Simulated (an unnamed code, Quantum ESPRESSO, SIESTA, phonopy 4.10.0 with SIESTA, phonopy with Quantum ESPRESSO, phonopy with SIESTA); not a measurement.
# BaNb (Pm-3m): converging finite-displacement phonons, part 2 of 3

Aim: how the phonons of BaNb (Pm-3m) from displaced cells move with one setting.

Quantum ESPRESSO 7.5; DFT PBEsol, plane waves, GBRV ultrasoft pseudopotentials (first level; the others are named where they enter).

So far, highest optical zone-centre mode (no LO-TO term) (cm⁻¹): step 5 (force constants by phonopy, Quantum ESPRESSO PBEsol (own cell)) 136; step 7 (force constants by phonopy, basis TZP) 198.

The structure was built from a prototype and need not be the compound's stable phase.

### Step 9. Forces on displaced atoms, basis SZ

Strictly confined atomic orbitals (SZ) keep the basis small; forces then carry an error of the basis and a ripple from the real-space grid.

This step: DFT PBEsol, numerical atomic orbitals (SZ), PseudoDojo norm-conserving pseudopotentials converted to PSML (SIESTA 5.4.2).

File forces.py:

```python
import os
import numpy as np
from ase.io import read, write
from ase.units import Rydberg
from ase.calculators.siesta import Siesta
from ase.calculators.siesta.parameters import Species
from glob import glob

def calculator(label):
    return Siesta(label='siesta', directory=label, command='mpirun -n 4 siesta < PREFIX.fdf > PREFIX.out', xc='PBEsol', basis_set='SZ',
                  energy_shift=0.02 * Rydberg, mesh_cutoff=800 * Rydberg, spin='non-polarized', pseudo_path=os.path.abspath('pseudo'), symlink_pseudos=True,
                  species=[Species(symbol=e, basis_set='SZ', pseudopotential=e + '.psml') for e in ['Ba', 'Nb']],
                  fdf_arguments={'kgrid.MonkhorstPack': ['12 0 0 0.0', '0 12 0 0.0', '0 0 12 0.0'], 'SCF.DM.Tolerance': 1e-6, 'MaxSCFIterations': 200, 'SCF.MustConverge': True,
                                 'ElectronicTemperature': '0.1 eV', 'SCF.Mixer.Weight': 0.2, 'SCF.Mixer.History': 8, 'Diag.ParallelOverK': True,
                                 'Grid.CellSampling': ['0.5 0.5 0.0', '0.5 0.0 0.5', '0.0 0.5 0.5']})

forces = []
for name in sorted(glob('POSCAR-*')):
    atoms = read(name, format='vasp')
    atoms.calc = calculator(name.replace('POSCAR', 'disp'))
    forces.append(atoms.get_forces())
    print(name, 'energy', round(atoms.get_potential_energy(), 6), 'eV  largest force', round(float(abs(forces[-1]).max()), 5), 'eV/A', flush=True)
np.save('forces.npy', np.array(forces))
```

File POSCAR:

```
Ba Nb
 1.0000000000000000
     3.7215951000000009    0.0000000000000000    0.0000000000000000
     0.0000000000000000    3.7215951000000009    0.0000000000000000
     0.0000000000000000    0.0000000000000000    3.7215951000000009
 Ba  Nb 
   1   1
Direct
  0.0000000000000000  0.0000000000000000  0.0000000000000000
  0.5000000000000000  0.5000000000000000  0.5000000000000000
```

File displace.py:

```python
import phonopy
from phonopy.interface.calculator import read_crystal_structure, write_supercells_with_displacements

cell, info = read_crystal_structure('POSCAR', interface_mode='vasp')
ph = phonopy.Phonopy(cell, supercell_matrix=[1, 1, 1], primitive_matrix='P')
ph.generate_displacements(distance=0.02)
write_supercells_with_displacements('vasp', ph.supercell, ph.supercells_with_displacements)
ph.save('phonopy_disp.yaml')
print(len(ph.supercells_with_displacements), 'displaced supercells of', len(ph.supercell), 'atoms')
```

The run is started by

```bash
python displace.py
python forces.py
```

The log of the run:

```text
POSCAR-001 energy -2441.729465 eV  largest force 0.18595 eV/A
POSCAR-002 energy -2441.729477 eV  largest force 0.18596 eV/A
```

Hardware: 4 MPI ranks of Intel Xeon at 2.70GHz, shared host.

The largest force component is 0.19 eV/Å.

### Step 10. From forces to phonons, basis SZ

File phonons.py:

```python
import numpy as np
import phonopy

ph = phonopy.load('phonopy_disp.yaml', produce_fc=False, is_nac=False)
f = np.load('forces.npy')
ph.forces = f - f.mean(axis=1, keepdims=True)
ph.produce_force_constants()
ph.symmetrize_force_constants()
ph.run_qpoints([[0, 0, 0]])
print('THz', np.round(ph.qpoints.frequencies[0], 3))
ph.set_irreps([0, 0, 0], degeneracy_tolerance=0.05)
ph.show_irreps()
```

The run is started by

```bash
python phonons.py
```

The log of the run:

```text
THz [-0.    -0.     0.     6.403  6.403  6.403]

-------------------------------
  Irreducible representations
-------------------------------
q-point: [0. 0. 0.]
Point group: m-3m
Point group at q-point: m-3m

Original rotation matrices:

     1         2         3         4         5         6
 --------  --------  --------  --------  --------  --------
  1  0  0  -1  0  0   0 -1  0   0  1  0  -1  0  0   1  0  0
  0  1  0   0 -1  0   1  0  0  -1  0  0   0 -1  0   0  1  0
  0  0  1   0  0 -1   0  0  1   0  0 -1   0  0  1   0  0 -1

     7         8         9        10        11        12
 --------  --------  --------  --------  --------  --------
[...]
13        14        15        16        17        18
 --------  --------  --------  --------  --------  --------
[...]
37        38        39        40        41        42
[...]
43        44        45        46        47        48
[...]
Transformation matrix:

 1.000  0.000  0.000
 0.000  1.000  0.000
 0.000  0.000  1.000

[...]
C4        S4       C4^2       sgh       C2        sgd
[...]
C4^2       sgh       C2        sgd       C3        S6
[...]
C2        sgd       C3        S6        C4        S4
[...]
C3        S6        C2        sgd       C3        S6
[...]
C4        S4        C3        S6        C4        S4
[...]
C3        S6        C2        sgd       C3        S6
 --------  --------  --------  --------  --------  --------
[...]
C2        sgd       C3        S6        C4        S4
 --------  --------  --------  --------  --------  --------
[...]
0  0 -1   0  0  1   0  0 -1   0  0  1   0  0 -1   0  0  1
  0 -1  0   0  1  0  -1  0  0   1  0  0   0  1  0   0 -1  0

Character table:

  1 (  -0.000): T1u
    ( 3,   0.0) ( 3, 180.0) ( 1,   0.0) ( 1, 180.0) ( 1, 180.0) ( 1,   0.0)
    ( 1,   0.0) ( 1, 180.0) ( 1, 180.0) ( 1,   0.0) ( 1, 180.0) ( 1,   0.0)
    ( 1, 180.0) ( 1,   0.0) ( 1, 180.0) ( 1,   0.0) ( 0,   0.0) ( 0,   0.0)
[...]
4 (   6.403): T1u
[...]
( 0,   0.0) ( 0,   0.0) ( 1, 180.0) ( 1,   0.0) ( 0,   0.0) ( 0,   0.0)
    ( 1, 180.0) ( 1,   0.0) ( 0,   0.0) ( 0,   0.0) ( 1,   0.0) ( 1, 180.0)
```

The highest optical mode goes from 136 cm⁻¹ in the first run to 214 cm⁻¹ in the same cell.

### Step 11. The two compared: Quantum ESPRESSO PBEsol GBRV ultrasoft 40 (own cell) and SIESTA PBEsol SZ

Worked out from the results:

| Item | Value |
| --- | --- |
| root-mean-square difference | 78.1 cm⁻¹ |
| largest difference | 78.1 cm⁻¹ |

Optical modes, paired by symmetry label. Frequencies side by side, by row:

```
q (reciprocal lattice)  mode  Quantum ESPRESSO PBEsol GBRV ultrasoft 40 (own cell) (cm⁻¹)  SIESTA PBEsol SZ (cm⁻¹)
                 0 0 0     4                                                        135.5                    213.6
                 0 0 0     5                                                        135.5                    213.6
                 0 0 0     6                                                        135.5                    213.6
```

The largest difference on the solved modes is 78.1 cm⁻¹, 58 % of the first level's highest frequency, on a mode that goes from 136 to 214 cm⁻¹.

### Step 12. Displaced cells, basis SZP

Strictly confined atomic orbitals (SZP) keep the basis small; forces then carry an error of the basis and a ripple from the real-space grid.

This step: DFT PBEsol, numerical atomic orbitals (SZP), PseudoDojo norm-conserving pseudopotentials converted to PSML (SIESTA 5.4.2).

forces.py, as its differences from that of step 9:

```diff
@@ -9,5 +9,5 @@
 def calculator(label):
-    return Siesta(label='siesta', directory=label, command='mpirun -n 4 siesta < PREFIX.fdf > PREFIX.out', xc='PBEsol', basis_set='SZ',
+    return Siesta(label='siesta', directory=label, command='mpirun -n 4 siesta < PREFIX.fdf > PREFIX.out', xc='PBEsol', basis_set='SZP',
                   energy_shift=0.02 * Rydberg, mesh_cutoff=800 * Rydberg, spin='non-polarized', pseudo_path=os.path.abspath('pseudo'), symlink_pseudos=True,
-                  species=[Species(symbol=e, basis_set='SZ', pseudopotential=e + '.psml') for e in ['Ba', 'Nb']],
+                  species=[Species(symbol=e, basis_set='SZP', pseudopotential=e + '.psml') for e in ['Ba', 'Nb']],
                   fdf_arguments={'kgrid.MonkhorstPack': ['12 0 0 0.0', '0 12 0 0.0', '0 0 12 0.0'], 'SCF.DM.Tolerance': 1e-6, 'MaxSCFIterations': 200, 'SCF.MustConverge': True,
```

POSCAR is that of step 9.

displace.py is that of step 9.

The run is started by

```bash
python displace.py
python forces.py
```

The log of the run:

```text
POSCAR-001 energy -2448.125225 eV  largest force 0.15951 eV/A
POSCAR-002 energy -2448.125229 eV  largest force 0.16017 eV/A
```

The largest force component is 0.16 eV/Å.

### Step 13. From forces to phonons, basis SZP

phonons.py is that of step 10.

The run is started by

```bash
python phonons.py
```

The log of the run:

```text
THz [-0.    -0.    -0.     5.933  5.933  5.933]

-------------------------------
  Irreducible representations
-------------------------------
q-point: [0. 0. 0.]
Point group: m-3m
Point group at q-point: m-3m

Original rotation matrices:

     1         2         3         4         5         6
 --------  --------  --------  --------  --------  --------
  1  0  0  -1  0  0   0 -1  0   0  1  0  -1  0  0   1  0  0
  0  1  0   0 -1  0   1  0  0  -1  0  0   0 -1  0   0  1  0
  0  0  1   0  0 -1   0  0  1   0  0 -1   0  0  1   0  0 -1

     7         8         9        10        11        12
 --------  --------  --------  --------  --------  --------
[...]
13        14        15        16        17        18
 --------  --------  --------  --------  --------  --------
[...]
37        38        39        40        41        42
[...]
43        44        45        46        47        48
[...]
Transformation matrix:

 1.000  0.000  0.000
 0.000  1.000  0.000
 0.000  0.000  1.000

[...]
C4        S4       C4^2       sgh       C2        sgd
[...]
C4^2       sgh       C2        sgd       C3        S6
[...]
C2        sgd       C3        S6        C4        S4
[...]
C3        S6        C2        sgd       C3        S6
[...]
C4        S4        C3        S6        C4        S4
[...]
C3        S6        C2        sgd       C3        S6
 --------  --------  --------  --------  --------  --------
[...]
C2        sgd       C3        S6        C4        S4
 --------  --------  --------  --------  --------  --------
[...]
0  0 -1   0  0  1   0  0 -1   0  0  1   0  0 -1   0  0  1
  0 -1  0   0  1  0  -1  0  0   1  0  0   0  1  0   0 -1  0

Character table:

  1 (  -0.000): T1u
    ( 3,   0.0) ( 3, 180.0) ( 1,   0.0) ( 1, 180.0) ( 1, 180.0) ( 1,   0.0)
    ( 1,   0.0) ( 1, 180.0) ( 1, 180.0) ( 1,   0.0) ( 1, 180.0) ( 1,   0.0)
    ( 1, 180.0) ( 1,   0.0) ( 1, 180.0) ( 1,   0.0) ( 0,   0.0) ( 0,   0.0)
[...]
4 (   5.933): T1u
[...]
( 0,   0.0) ( 0,   0.0) ( 1, 180.0) ( 1,   0.0) ( 0,   0.0) ( 0,   0.0)
    ( 1, 180.0) ( 1,   0.0) ( 0,   0.0) ( 0,   0.0) ( 1,   0.0) ( 1, 180.0)
```

The highest optical mode goes from 136 cm⁻¹ in the first run to 198 cm⁻¹ in the same cell.

### Step 14. The two compared: Quantum ESPRESSO PBEsol GBRV ultrasoft 40 (own cell) and SIESTA PBEsol SZP

Numbers from this step:

```
root-mean-square difference : 62.4 cm⁻¹
largest difference          : 62.4 cm⁻¹
```

Optical modes, paired by symmetry label. Frequencies side by side, by row:

```csv
q (reciprocal lattice),mode,Quantum ESPRESSO PBEsol GBRV ultrasoft 40 (own cell) (cm⁻¹),SIESTA PBEsol SZP (cm⁻¹)
0 0 0,4,135.5,197.9
0 0 0,5,135.5,197.9
0 0 0,6,135.5,197.9
```

The largest difference on the solved modes is 62.4 cm⁻¹, 46 % of the first level's highest frequency, on a mode that goes from 136 to 198 cm⁻¹.

### Step 15. Displaced cells, basis DZ

Strictly confined atomic orbitals (DZ) keep the basis small; forces then carry an error of the basis and a ripple from the real-space grid.

This step: DFT PBEsol, numerical atomic orbitals (DZ), PseudoDojo norm-conserving pseudopotentials converted to PSML (SIESTA 5.4.2).

forces.py, as its differences from that of step 12:

```diff
@@ -9,5 +9,5 @@
 def calculator(label):
-    return Siesta(label='siesta', directory=label, command='mpirun -n 4 siesta < PREFIX.fdf > PREFIX.out', xc='PBEsol', basis_set='SZP',
+    return Siesta(label='siesta', directory=label, command='mpirun -n 4 siesta < PREFIX.fdf > PREFIX.out', xc='PBEsol', basis_set='DZ',
                   energy_shift=0.02 * Rydberg, mesh_cutoff=800 * Rydberg, spin='non-polarized', pseudo_path=os.path.abspath('pseudo'), symlink_pseudos=True,
-                  species=[Species(symbol=e, basis_set='SZP', pseudopotential=e + '.psml') for e in ['Ba', 'Nb']],
+                  species=[Species(symbol=e, basis_set='DZ', pseudopotential=e + '.psml') for e in ['Ba', 'Nb']],
                   fdf_arguments={'kgrid.MonkhorstPack': ['12 0 0 0.0', '0 12 0 0.0', '0 0 12 0.0'], 'SCF.DM.Tolerance': 1e-6, 'MaxSCFIterations': 200, 'SCF.MustConverge': True,
```

POSCAR is that of step 12.

displace.py is that of step 12.

The run is started by

```bash
python displace.py
python forces.py
```

The log of the run:

```text
POSCAR-001 energy -2445.694743 eV  largest force 0.15032 eV/A
POSCAR-002 energy -2445.694756 eV  largest force 0.15021 eV/A
```

The largest force component is 0.15 eV/Å.

### Step 16. Force constants by phonopy, basis DZ

phonons.py is that of step 13.

The run is started by

```bash
python phonons.py
```

The log of the run:

```text
THz [-0.    -0.    -0.     5.755  5.755  5.755]

-------------------------------
  Irreducible representations
-------------------------------
q-point: [0. 0. 0.]
Point group: m-3m
Point group at q-point: m-3m

Original rotation matrices:

     1         2         3         4         5         6
 --------  --------  --------  --------  --------  --------
  1  0  0  -1  0  0   0 -1  0   0  1  0  -1  0  0   1  0  0
  0  1  0   0 -1  0   1  0  0  -1  0  0   0 -1  0   0  1  0
  0  0  1   0  0 -1   0  0  1   0  0 -1   0  0  1   0  0 -1

     7         8         9        10        11        12
 --------  --------  --------  --------  --------  --------
[...]
13        14        15        16        17        18
 --------  --------  --------  --------  --------  --------
[...]
37        38        39        40        41        42
[...]
43        44        45        46        47        48
[...]
Transformation matrix:

 1.000  0.000  0.000
 0.000  1.000  0.000
 0.000  0.000  1.000

[...]
C4        S4       C4^2       sgh       C2        sgd
[...]
C4^2       sgh       C2        sgd       C3        S6
[...]
C2        sgd       C3        S6        C4        S4
[...]
C3        S6        C2        sgd       C3        S6
[...]
C4        S4        C3        S6        C4        S4
[...]
C3        S6        C2        sgd       C3        S6
 --------  --------  --------  --------  --------  --------
[...]
C2        sgd       C3        S6        C4        S4
 --------  --------  --------  --------  --------  --------
[...]
0  0 -1   0  0  1   0  0 -1   0  0  1   0  0 -1   0  0  1
  0 -1  0   0  1  0  -1  0  0   1  0  0   0  1  0   0 -1  0

Character table:

  1 (  -0.000): T1u
    ( 3,   0.0) ( 3, 180.0) ( 1,   0.0) ( 1, 180.0) ( 1, 180.0) ( 1,   0.0)
    ( 1,   0.0) ( 1, 180.0) ( 1, 180.0) ( 1,   0.0) ( 1, 180.0) ( 1,   0.0)
    ( 1, 180.0) ( 1,   0.0) ( 1, 180.0) ( 1,   0.0) ( 0,   0.0) ( 0,   0.0)
[...]
4 (   5.755): T1u
[...]
( 0,   0.0) ( 0,   0.0) ( 1, 180.0) ( 1,   0.0) ( 0,   0.0) ( 0,   0.0)
    ( 1, 180.0) ( 1,   0.0) ( 0,   0.0) ( 0,   0.0) ( 1,   0.0) ( 1, 180.0)
```

The highest optical mode goes from 136 cm⁻¹ in the first run to 192 cm⁻¹ in the same cell.

### Step 17. The two compared: Quantum ESPRESSO PBEsol GBRV ultrasoft 40 (own cell) and SIESTA PBEsol DZ

Numbers from this step:

- root-mean-square difference: 56.47 cm⁻¹
- largest difference: 56.47 cm⁻¹

Optical modes, paired by symmetry label. Frequencies side by side, by row:

| q (reciprocal lattice) | mode | Quantum ESPRESSO PBEsol GBRV ultrasoft 40 (own cell) (cm⁻¹) | SIESTA PBEsol DZ (cm⁻¹) |
| --- | --- | --- | --- |
| 0 0 0 | 4 | 135.5 | 192 |
| 0 0 0 | 5 | 135.5 | 192 |
| 0 0 0 | 6 | 135.5 | 192 |

The largest difference on the solved modes is 56.5 cm⁻¹, 42 % of the first level's highest frequency, on a mode that goes from 136 to 192 cm⁻¹.

[end of part 2 of 3]

[Host names and launcher messages were left out of these logs when they were recorded.]

[Logs are printed without paths, hosts, clocks, repeated set-up lines and the standing remarks that a program may print on its own settings, such as how far it seeks lower states.]

[Hosts, paths, dates, database ids (printed as entryN), source tags and the programs' standing remarks are cut or masked in the printed files.]
